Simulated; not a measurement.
# The 1T-BiTeI bilayer (AA) under a gate, part 2 of 4

Wanted: Fermi level and gate voltage of the 1T-BiTeI bilayer (AA) as it is charged.

Plane-wave DFT, PBE-D3(BJ), built-in PAW (the session's first sound run).

So far. Step 2 (Relaxing the slab): The lattice constant a goes from 4.377 to 4.343 Å.

### Step 3. Gated layer, added electrons 0, start network

The slab is cut off from its images along the normal. A charged sheet stands for each gate, the layer takes the opposite charge, and a barrier ahead of the sheet keeps electrons from leaking to it. The uncharged case sets the zero; a dense mesh is needed because few carriers fill a small part of the zone.

Contents of input.yaml:

```yaml
crystal:
  lattice:
    - [4.3425713452, 0.0, 0.0]
    - [-2.1712856726, 3.7607771027, 0.0]
    - [0.0, 0.0, 50.4919217081]
  atoms:
    - { symbol: I, position: [0.6666666667, 0.3333333333, 0.3941224522] }
    - { symbol: Bi, position: [0.0, 0.0, 0.4353700286] }
    - { symbol: Te, position: [0.3333333333, 0.6666666667, 0.4696307629] }
    - { symbol: I, position: [0.6666666667, 0.3333333333, 0.5304311291] }
    - { symbol: Bi, position: [0.0, 0.0, 0.5716519028] }
    - { symbol: Te, position: [0.3333333333, 0.6666666667, 0.6058775478] }
  periodic: [true, true, false]
  symmetry: { detect: true }
kpoints:
  mp_grid: { grid: [36, 36, 1] }
  band_path:
    path: [[0, 0, 0], [0.5, 0, 0], [0.33333333, 0.33333333, 0], [0, 0, 0]]
    npoints: 16
hamiltonian:
  xc: pbe
  dispersion: d3bj
scf:
  occupations: { method: fermi_dirac, width: 0.02585 }
  convergence: { dr2_threshold: 1.0e-10 }
output:
  forces: true
  eigenvalues: true
  dos: { projected: true, e_range: [-3, 3], de: 0.01 }
  write_potential: true
  write_density: true
  volumetric_format: npy
  elf: true
external_charges:
  - { charge: 0, barrier: 10, axis: 3, height: 35.092, sigma: 0.25 }
```

Command:

```console
> dft run input.yaml --threads 4 --pin off --max-ram 12288MiB --backend cpu --events-out ev --progress --plain --runs-dir out
```

Numbers of over 12 decimals in the logs are rounded to 6 here.

The program printed:

```text
[...]
Crystal: 6 atoms, lattice volume = 824.606 Å³
Basis set: ecut = 420 eV, 16243 PW (Γ), exchange–correlation on 60×60×720 points (8 copies of the dense FFT grid, shifted against one another)
Bands: 58, of which v1, the nominal top of the filled ones, is band 48 counted from 1 (47 counted from 0)
Symmetry: 6 space group operations
[...]
k-points: 127 of 1296 (time reversal used)
[...]
SCF iter   1: F=—  HF=-53782.970098 eV  |F-HF|=—  |Δ(HF+E_count)|=         —  Δρ=1.10e-3  dr2=1.40e-1  ethr=1.77e-3  ⟨swp⟩=21.5  Hψ=54464  notcnv=0  defer=36
[...]
SCF iter  14: F=-53782.960795 eV  HF=-53782.960795 eV  |F-HF|=8.00e-11  |Δ(HF+E_count)|=  7.49e-10  Δρ=5.39e-8  dr2=3.23e-11  ethr=1.00e-12  ⟨swp⟩=31.0  Hψ=68491  notcnv=0
SCF 1 converged in 14 iterations: F = -53782.960795 eV  dr2 = 3.23e-11
[...]
NSCF: frozen V_eff on 49 k-points
[...]
SCF converged after 14 iterations
Free energy (F): -53782.960795 eV
[...]
Internal energy: -53782.960795 eV  (E = F + TS)
E sigma→0 (E₀):  -53782.960795 eV
Fermi energy:    -4.815021 eV
[...]
--- Forces (eV/Å), atoms and charges each counted from 1 ---
  atom   1  I      0.00000000    -0.00000000    -0.00150661
  atom   2  Bi     0.00000000    -0.00000000     0.00101208
  atom   3  Te    -0.00000000     0.00000000     0.00023597
  atom   4  I      0.00000000    -0.00000000    -0.00191998
  atom   5  Bi    -0.00000000    -0.00000000     0.00129864
  atom   6  Te    -0.00000000     0.00000000    -0.00007183
  external charge   1     0.00000000     0.00000000     0.00095151
  max |Σ_I F_I| component, the external charges' with the atoms': 2.16e-7 eV/Å
--- Band table (eV; the first three rows and the last of 127) ---
  k-point 0: bands = [... 44 lower, -6.3517, -5.9303, -5.9303, -5.6551, -4.2378, -3.8488, -3.6803, -3.6803, ... 6 higher]
  k-point 1: bands = [... 44 lower, -6.3527, -5.9638, -5.9297, -5.6096, -4.2107, -3.8256, -3.6673, -3.6565, ... 6 higher]
  k-point 2: bands = [... 44 lower, -6.2868, -6.0099, -5.9293, -5.5334, -4.1412, -3.7601, -3.6296, -3.5956, ... 6 higher]
  k-point 126: bands = [... 44 lower, -6.6793, -6.6442, -6.5052, -6.0435, -3.3027, -2.7777, -2.4228, -2.3834, ... 6 higher]
```

It took 5.2 min on 4 threads of Arm Neoverse V2, shared host; peak memory 4.1 GiB; 21 min of CPU time.

This step gave:

```
gap on the k-mesh                                                                   : 1.229 eV
gap along the path                                                                  : 1.227 eV
smallest direct gap along the path                                                  : 1.393 eV
gap, the smaller of path and mesh                                                   : 1.227 eV
potential beyond the upper barrier and gate, less the barrier, from the Fermi level : 4.421 eV
```

Running mean over a fixed 2.7 Å (it still follows the layers) of the planar mean; beyond a gate it holds the 10 eV model barrier. Electron's electrostatic potential energy less the Fermi level against z:

```csv
z (Å),electron's electrostatic potential energy less the Fermi level (eV)
4,5.21
6,5.21
8,5.21
10,5.21
12,5.21
14,5.21
16,5.21
18,4.20
20,-0.307
22,-5.44
24,0.1000
26,0.838
28,-4.91
30,-4.15
32,2.50
34,5.40
36,12.8
38,14.4
40,14.4
42,14.4
44,14.4
46,14.4
```

The density of states has structure finer than the step of the table below, so its rows give means over 0.2 eV, whole bins alone (the curve runs from -3 to 2.56 eV). Peaks (eV: height): -2.61: 13.2, -1.99: 15.0, -1.56: 12.9, -1.20: 14.3, 1.72: 18.4, 2.08: 13.2, 2.38: 13.5.

The density of states by energy, zero at the Fermi level of the run, which the smearing sets inside the gap; means over each step:

energy (eV), density of states (states/eV a cell) and a bar:
```
     -2.8        4.5 #############
     -2.6        7.9 #######################
     -2.4        6.6 ####################
     -2.2        5.2 ###############
     -2.0        8.2 ########################
     -1.8        9.2 ###########################
     -1.6        8.5 #########################
     -1.4        7.7 #######################
     -1.2        7.4 ######################
     -1.0        2.9 ########
     -0.8        1.8 #####
     -0.6        0.8 ##
     -0.4        0.0 
     -0.2        0.0 
      0.0        0.0 
      0.2        0.0 
      0.4        0.0 
      0.6        0.1 
      0.8        0.6 ##
      1.0        1.6 #####
      1.2        4.3 #############
      1.4        4.7 ##############
      1.6        6.0 ##################
      1.8        8.6 #########################
      2.0       10.2 ##############################
      2.2        5.8 #################
      2.4        7.7 #######################
```

Projected DOS per atom over height of the atomic layer and energy from the Fermi level. Layers: I Bi Te I Bi Te from below.

Ten even steps from '_' (0.00 states/eV) to '@' (2.94 states/eV), each cell a mean:
```
..%%==__::..
..**--..==::
..**--::@@**
..##--..**--
__::....##--
__..__..**::
________::__
____________
____________
____________
____________
____________
____..______
..__--______
++..##..__::
##__##--__--
##__**++..**
@@..**%%..##
==....++..++
==....**..++
++..::##..**
--::::::....
```
Columns: height of the atomic layer (Å) from 19.9 to 30.6 (not evenly spaced); rows upwards: energy from the Fermi level (eV) from -2.98 to 2.57.

The electronic bands at the labelled points (eV, zero at the Fermi level of the run, which the smearing sets inside the gap):

```csv
point,band 45,band 46,band 47,band 48,band 49,band 50,band 51,band 52
Γ,-1.54,-1.12,-1.12,-0.84,0.58,0.97,1.13,1.13
halfway,-1.66,-1.52,-1.25,-1.00,1.02,1.65,1.74,2.04
M,-1.95,-1.91,-1.44,-1.37,1.13,1.74,1.87,1.97
halfway,-1.98,-1.82,-1.55,-1.20,1.65,1.76,2.02,2.40
K,-1.86,-1.83,-1.69,-1.23,1.51,2.04,2.39,2.43
halfway,-1.82,-1.43,-1.29,-0.85,1.32,1.61,1.98,2.01
Γ,-1.54,-1.12,-1.12,-0.84,0.58,0.97,1.13,1.13
```

Valence density in the ca plane at fractional y = 0.000, with atoms of Bi within 0.2 Å of it. It is the smooth field of the valence electrons, not physical close to the nuclei.

Ten steps, logarithmic in the rise over the least value, from '0' (0.0 e/Å³) to '9' (7.6 e/Å³), each cell a mean:
```
00000000000000000000124799863110000000012589
00000000000000000001123577643110000000112367
00000000000000000111122344332211000011112234
00000000000000000122222122222222110112222112
00000000000000001223322111122332111123332111
00000000000000001233322111122332211123332111
00000000000000001123222111222222111122322111
00000000000000000112222223322221100112222223
00000000000000000011112456532211000001112345
00000000000000000000124689853110000000012478
00000000000000000000124799973110000000013589
```
Columns run along c (16.0 Å, from fractional 0.26 to 0.57 of the cell), rows up along a (4.3 Å). Atoms in or near the plane, at fractional coordinates: Bi at (0.44, 0.00), Bi at (0.57, 0.00).

ELF in the ca plane at fractional y = 0.000, with atoms of Bi within 0.2 Å of it. It is the smooth field of the valence electrons, not physical close to the nuclei.

Values, 6 rows by 16 columns, each cell a mean:
```
0.00 0.00 0.00 0.00 0.00 0.01 0.05 0.15 0.38 0.29 0.26 0.08 0.01 0.05 0.20 0.36
0.00 0.00 0.00 0.00 0.01 0.14 0.45 0.41 0.29 0.35 0.43 0.37 0.08 0.43 0.36 0.31
0.00 0.00 0.00 0.00 0.03 0.34 0.72 0.71 0.24 0.24 0.60 0.59 0.16 0.69 0.65 0.16
0.00 0.00 0.00 0.00 0.03 0.30 0.69 0.67 0.23 0.26 0.58 0.56 0.15 0.66 0.60 0.18
0.00 0.00 0.00 0.00 0.01 0.08 0.31 0.29 0.34 0.38 0.36 0.27 0.05 0.30 0.27 0.37
0.00 0.00 0.00 0.00 0.00 0.01 0.02 0.14 0.36 0.26 0.26 0.05 0.01 0.03 0.21 0.32
```
Columns run along c (16.0 Å, from fractional 0.26 to 0.57 of the cell), rows up along a (4.3 Å). Atoms in or near the plane, at fractional coordinates: Bi at (0.44, 0.00), Bi at (0.57, 0.00).

Electrostatic potential energy in the ca plane at fractional y = 0.000, with atoms of Bi within 0.2 Å of it. With pseudopotentials it is smooth inside the atoms' cores, unlike the true potential.

Values in eV, 6 rows by 16 columns, each cell a mean:
```
  0   0   0   0   0  -2 -31 -65 -14  -1   0  -1  -3 -38 -62 -11
  0   0   0   0  -1  -2  -7 -14  -5  -2  -1  -2  -3  -9 -13  -5
  0   0   0   0  -3  -5  -2  -3  -5  -5  -1  -4  -5  -3  -3  -6
  0   0   0   0  -2  -4  -3  -4  -5  -4  -1  -3  -5  -3  -4  -5
  0   0   0   0  -1  -2 -11 -25  -6  -2  -1  -1  -3 -14 -24  -6
  0   0   0   0   0  -2 -38 -74 -16  -1   0  -1  -4 -45 -71 -12
```
Columns run along c (16.0 Å, from fractional 0.29 to 0.61 of the cell; values clipped at the 3rd and 97th percentile), rows up along a (4.3 Å). Atoms in or near the plane, at fractional coordinates: Bi at (0.44, 0.00), Bi at (0.57, 0.00).

The gap, the smaller of path and mesh, is 1.227 eV.

### Step 4. Gated layer, added electrons 0.5×10¹³ per cm²

input.yaml, as its differences from that of step 3:

```diff
@@ -14,2 +14,3 @@
   symmetry: { detect: true }
+total_charge: -0.008166
 kpoints:
@@ -28,3 +29,2 @@
   eigenvalues: true
-  dos: { projected: true, e_range: [-3, 3], de: 0.01 }
   write_potential: true
@@ -32,4 +32,4 @@
   volumetric_format: npy
-  elf: true
 external_charges:
   - { charge: 0, barrier: 10, axis: 3, height: 35.092, sigma: 0.25 }
+  - { charge: 0.008166, axis: 3, height: 36.592, sigma: 0.5 }
```

The program printed:

```text
[...]
Crystal: 6 atoms, lattice volume = 824.606 Å³
Basis set: ecut = 420 eV, 16243 PW (Γ), exchange–correlation on 60×60×720 points (8 copies of the dense FFT grid, shifted against one another)
Bands: 58, of which v1, the nominal top of the filled ones, is band 48 counted from 1 (47 counted from 0)
Symmetry: 6 space group operations
[...]
k-points: 127 of 1296 (time reversal used)
[...]
SCF iter  16: F=-53782.990569 eV  HF=-53782.990569 eV  |F-HF|=3.93e-10  |Δ(HF+E_count)|=  6.77e-10  Δρ=4.55e-8  dr2=8.21e-11  ethr=1.00e-12  ⟨swp⟩=30.7  Hψ=59374  notcnv=0
SCF 1 converged in 16 iterations: F = -53782.990569 eV  dr2 = 8.21e-11
[...]
SCF converged after 16 iterations
Free energy (F): -53782.990569 eV
[...]
Internal energy: -53782.990191 eV  (E = F + TS)
E sigma→0 (E₀):  -53782.990380 eV
Entropy (-TS):   -0.000378 eV (-0.063 meV/atom)
Fermi energy:    -3.995182 eV
[...]
--- Forces (eV/Å), atoms and charges each counted from 1 ---
  atom   1  I      0.00000000    -0.00000000    -0.00013111
  atom   2  Bi     0.00000000    -0.00000000    -0.00120758
  atom   3  Te    -0.00000000     0.00000000     0.00065502
  atom   4  I      0.00000000    -0.00000000     0.00846554
  atom   5  Bi    -0.00000000    -0.00000000    -0.00372770
  atom   6  Te    -0.00000000     0.00000000    -0.00474523
  external charge   1     0.00000000     0.00000000     0.00106083
  external charge   2     0.00000000     0.00000000    -0.00036938
  max |Σ_I F_I| component, the external charges' with the atoms': 3.80e-7 eV/Å
--- Band table (eV; the first three rows and the last of 127) ---
  k-point 0: bands = [... 44 lower, -6.1406, -5.7105, -5.7105, -5.4383, -4.0242, -3.6294, -3.4690, -3.4690, ... 6 higher]
  k-point 1: bands = [... 44 lower, -6.1419, -5.7443, -5.7099, -5.3927, -3.9973, -3.6069, -3.4561, -3.4447, ... 6 higher]
  k-point 2: bands = [... 44 lower, -6.0768, -5.7927, -5.7095, -5.3161, -3.9286, -3.5431, -3.4184, -3.3820, ... 6 higher]
  k-point 126: bands = [... 44 lower, -6.4678, -6.4261, -6.2885, -5.8253, -3.0941, -2.5691, -2.2062, -2.1730, ... 6 higher]
```

It took 6.3 min on 4 threads; peak memory 4 GiB.

This step gave:

* energy at zero smearing: -53782.9904 eV
* potential beyond the upper barrier and gate, less the barrier, from the Fermi level: 3.382 eV

Electronic bands along the path, in eV, zero at the Fermi level:

```csv
point,band 45,band 46,band 47,band 48,band 49,band 50,band 51,band 52
Γ,-2.15,-1.72,-1.72,-1.44,-0.03,0.37,0.53,0.53
halfway,-2.27,-2.13,-1.85,-1.60,0.41,1.05,1.13,1.43
M,-2.56,-2.51,-2.04,-1.97,0.53,1.14,1.26,1.36
halfway,-2.59,-2.42,-2.15,-1.80,1.04,1.15,1.41,1.79
K,-2.47,-2.43,-2.29,-1.83,0.90,1.43,1.79,1.82
halfway,-2.43,-2.03,-1.90,-1.45,0.71,1.01,1.38,1.40
Γ,-2.15,-1.72,-1.72,-1.44,-0.03,0.37,0.53,0.53
```

Against the uncharged case this takes +1.04 V.

### Step 5. Gated layer, added electrons -0.5×10¹³ per cm²

input.yaml, as its differences from that of step 4:

```diff
@@ -14,3 +14,3 @@
   symmetry: { detect: true }
-total_charge: -0.008166
+total_charge: 0.008166
 kpoints:
@@ -34,2 +34,2 @@
   - { charge: 0, barrier: 10, axis: 3, height: 35.092, sigma: 0.25 }
-  - { charge: 0.008166, axis: 3, height: 36.592, sigma: 0.5 }
+  - { charge: -0.008166, axis: 3, height: 36.592, sigma: 0.5 }
```

The program printed:

```text
[...]
Crystal: 6 atoms, lattice volume = 824.606 Å³
Basis set: ecut = 420 eV, 16243 PW (Γ), exchange–correlation on 60×60×720 points (8 copies of the dense FFT grid, shifted against one another)
Bands: 58, of which v1, the nominal top of the filled ones, is band 48 counted from 1 (47 counted from 0)
Symmetry: 6 space group operations
[...]
k-points: 127 of 1296 (time reversal used)
[...]
--- Band table (eV; the first three rows and the last of 127) ---
  k-point 0: bands = [... 44 lower, -6.5405, -6.1741, -6.1741, -5.8819, -4.4357, -4.0865, -3.8687, -3.8687, ... 6 higher]
  k-point 1: bands = [... 44 lower, -6.5419, -6.2065, -6.1735, -5.8367, -4.4068, -4.0616, -3.8557, -3.8474, ... 6 higher]
  k-point 2: bands = [... 44 lower, -6.4919, -6.2409, -6.1730, -5.7623, -4.3340, -3.9893, -3.8180, -3.7955, ... 6 higher]
  k-point 126: bands = [... 44 lower, -6.8778, -6.8774, -6.7336, -6.2775, -3.4992, -2.9765, -2.6515, -2.5793, ... 6 higher]
[key lines of the parts left out:]
SCF converged after 15 iterations
Free energy (F): -53782.918242 eV
Fermi energy:    -5.639918 eV
```

Wall time 6.7 min (4 threads); peak memory 4.1 GiB.

Electronic bands along the path, in eV, zero at the Fermi level:

```csv
point,band 45,band 46,band 47,band 48,band 49,band 50,band 51,band 52
Γ,-0.90,-0.53,-0.53,-0.24,1.20,1.55,1.77,1.77
halfway,-1.06,-0.90,-0.66,-0.41,1.65,2.25,2.38,2.67
M,-1.32,-1.31,-0.85,-0.78,1.76,2.33,2.50,2.60
halfway,-1.38,-1.23,-0.93,-0.62,2.28,2.39,2.64,2.99
K,-1.24,-1.24,-1.09,-0.64,2.14,2.66,2.99,3.06
halfway,-1.23,-0.84,-0.66,-0.26,1.96,2.23,2.58,2.63
Γ,-0.90,-0.53,-0.53,-0.24,1.20,1.55,1.77,1.77
```

Against the uncharged case this takes -1.07 V.

### Step 6. Gated layer, added electrons 2×10¹³ per cm²

input.yaml, as its differences from that of step 5:

```diff
@@ -14,3 +14,3 @@
   symmetry: { detect: true }
-total_charge: 0.008166
+total_charge: -0.032663
 kpoints:
@@ -34,2 +34,2 @@
   - { charge: 0, barrier: 10, axis: 3, height: 35.092, sigma: 0.25 }
-  - { charge: -0.008166, axis: 3, height: 36.592, sigma: 0.5 }
+  - { charge: 0.032663, axis: 3, height: 36.592, sigma: 0.5 }
```

The program printed:

```text
[...]
Crystal: 6 atoms, lattice volume = 824.606 Å³
Basis set: ecut = 420 eV, 16243 PW (Γ), exchange–correlation on 60×60×720 points (8 copies of the dense FFT grid, shifted against one another)
Bands: 58, of which v1, the nominal top of the filled ones, is band 48 counted from 1 (47 counted from 0)
Symmetry: 6 space group operations
[...]
k-points: 127 of 1296 (time reversal used)
[...]
--- Band table (eV; the first three rows and the last of 127) ---
  k-point 0: bands = [... 44 lower, -5.5079, -5.0597, -5.0597, -4.7938, -3.3853, -2.9796, -2.8356, -2.8356, ... 6 higher]
  k-point 1: bands = [... 44 lower, -5.5091, -5.0941, -5.0591, -4.7479, -3.3592, -2.9585, -2.8226, -2.8098, ... 6 higher]
  k-point 2: bands = [... 44 lower, -5.4499, -5.1474, -5.0587, -4.6704, -3.2923, -2.8990, -2.7850, -2.7431, ... 6 higher]
  k-point 126: bands = [... 44 lower, -5.8358, -5.7789, -5.6449, -5.1779, -2.4707, -1.9468, -1.5630, -1.5444, ... 6 higher]
[key lines of the parts left out:]
SCF converged after 17 iterations
Free energy (F): -53783.057845 eV
Fermi energy:    -3.261085 eV
```

The job ended after 7.5 min (4 threads; peak memory 4 GiB).

Electronic bands along the path, in eV, zero at the Fermi level:

```csv
point,band 45,band 46,band 47,band 48,band 49,band 50,band 51,band 52
Γ,-2.25,-1.80,-1.80,-1.53,-0.12,0.28,0.43,0.43
halfway,-2.36,-2.23,-1.93,-1.69,0.30,0.96,1.03,1.32
M,-2.66,-2.61,-2.12,-2.06,0.42,1.05,1.14,1.25
halfway,-2.68,-2.51,-2.25,-1.89,0.92,1.05,1.31,1.70
K,-2.57,-2.52,-2.38,-1.92,0.79,1.31,1.70,1.72
halfway,-2.52,-2.12,-2.01,-1.53,0.59,0.90,1.28,1.31
Γ,-2.25,-1.80,-1.80,-1.53,-0.12,0.28,0.43,0.43
```

Against the uncharged case this takes +2.43 V.

### Step 7. Gated layer, added electrons -2×10¹³ per cm²

input.yaml, as its differences from that of step 6:

```diff
@@ -14,3 +14,3 @@
   symmetry: { detect: true }
-total_charge: -0.032663
+total_charge: 0.032663
 kpoints:
@@ -34,2 +34,2 @@
   - { charge: 0, barrier: 10, axis: 3, height: 35.092, sigma: 0.25 }
-  - { charge: 0.032663, axis: 3, height: 36.592, sigma: 0.5 }
+  - { charge: -0.032663, axis: 3, height: 36.592, sigma: 0.5 }
```

The program printed:

```text
[...]
Crystal: 6 atoms, lattice volume = 824.606 Å³
Basis set: ecut = 420 eV, 16243 PW (Γ), exchange–correlation on 60×60×720 points (8 copies of the dense FFT grid, shifted against one another)
Bands: 58, of which v1, the nominal top of the filled ones, is band 48 counted from 1 (47 counted from 0)
Symmetry: 6 space group operations
[...]
k-points: 127 of 1296 (time reversal used)
[...]
--- Band table (eV; the first three rows and the last of 127) ---
  k-point 0: bands = [... 44 lower, -7.1207, -6.8979, -6.8979, -6.5589, -5.0497, -4.7847, -4.4510, -4.4510, ... 6 higher]
  k-point 1: bands = [... 44 lower, -7.1226, -6.9273, -6.8972, -6.5132, -5.0146, -4.7613, -4.4381, -4.4305, ... 6 higher]
  k-point 2: bands = [... 44 lower, -7.1290, -6.9112, -6.8962, -6.4424, -4.9304, -4.6866, -4.4004, -4.3895, ... 6 higher]
  k-point 126: bands = [... 44 lower, -7.5703, -7.4891, -7.4096, -6.9691, -4.1051, -3.5925, -3.3296, -3.1870, ... 6 higher]
[key lines of the parts left out:]
SCF converged after 15 iterations
Free energy (F): -53782.767125 eV
Fermi energy:    -6.380885 eV
```

The job ended after 6.8 min (4 threads; peak memory 4.1 GiB; 27 min of CPU time).

Against the uncharged case this takes -2.54 V.

### Step 8. Gated layer, added electrons 6×10¹³ per cm²

input.yaml, as its differences from that of step 7:

```diff
@@ -14,3 +14,3 @@
   symmetry: { detect: true }
-total_charge: 0.032663
+total_charge: -0.097989
 kpoints:
@@ -29,2 +29,3 @@
   eigenvalues: true
+  dos: { projected: true, e_range: [-3, 3], de: 0.01 }
   write_potential: true
@@ -32,4 +33,5 @@
   volumetric_format: npy
+  elf: true
 external_charges:
   - { charge: 0, barrier: 10, axis: 3, height: 35.092, sigma: 0.25 }
-  - { charge: -0.032663, axis: 3, height: 36.592, sigma: 0.5 }
+  - { charge: 0.097989, axis: 3, height: 36.592, sigma: 0.5 }
```

The program printed:

```text
[...]
Crystal: 6 atoms, lattice volume = 824.606 Å³
Basis set: ecut = 420 eV, 16243 PW (Γ), exchange–correlation on 60×60×720 points (8 copies of the dense FFT grid, shifted against one another)
Bands: 58, of which v1, the nominal top of the filled ones, is band 48 counted from 1 (47 counted from 0)
Symmetry: 6 space group operations
[...]
k-points: 127 of 1296 (time reversal used)
[...]
--- Band table (eV; the first three rows and the last of 127) ---
  k-point 0: bands = [... 44 lower, -3.8593, -3.3829, -3.3829, -3.1278, -1.7277, -1.3043, -1.1826, -1.1826, ... 6 higher]
  k-point 1: bands = [... 44 lower, -3.8604, -3.4185, -3.3824, -3.0812, -1.7032, -1.2865, -1.1698, -1.1546, ... 6 higher]
  k-point 2: bands = [... 44 lower, -3.8205, -3.4796, -3.3820, -3.0020, -1.6409, -1.2353, -1.1325, -1.0821, ... 6 higher]
  k-point 126: bands = [... 44 lower, -4.1932, -4.1084, -3.9816, -3.5070, -0.8522, -0.3358, 0.0848, 0.0982, ... 6 higher]
[key lines of the parts left out:]
SCF converged after 16 iterations
Free energy (F): -53783.087366 eV
Fermi energy:    -1.499413 eV
```

The job ended after 6.5 min (4 threads; peak memory 4 GiB).

Against the uncharged case this takes +5.86 V.

(Part 2 of 4 ends here.)

[Logs are printed without paths, hosts, clocks, repeated set-up lines and the standing remarks that a program may print on its own settings, such as how far it seeks lower states.]

[Hosts, paths, dates, database ids (printed as entryN), source tags and the programs' standing remarks are cut or masked in the printed files.]

[Maps of the electrostatic potential energy from the program leave out the sawtooth potential of an applied field or a dipole correction, so their vacuum need not be flat; planar profiles and work functions include it.]
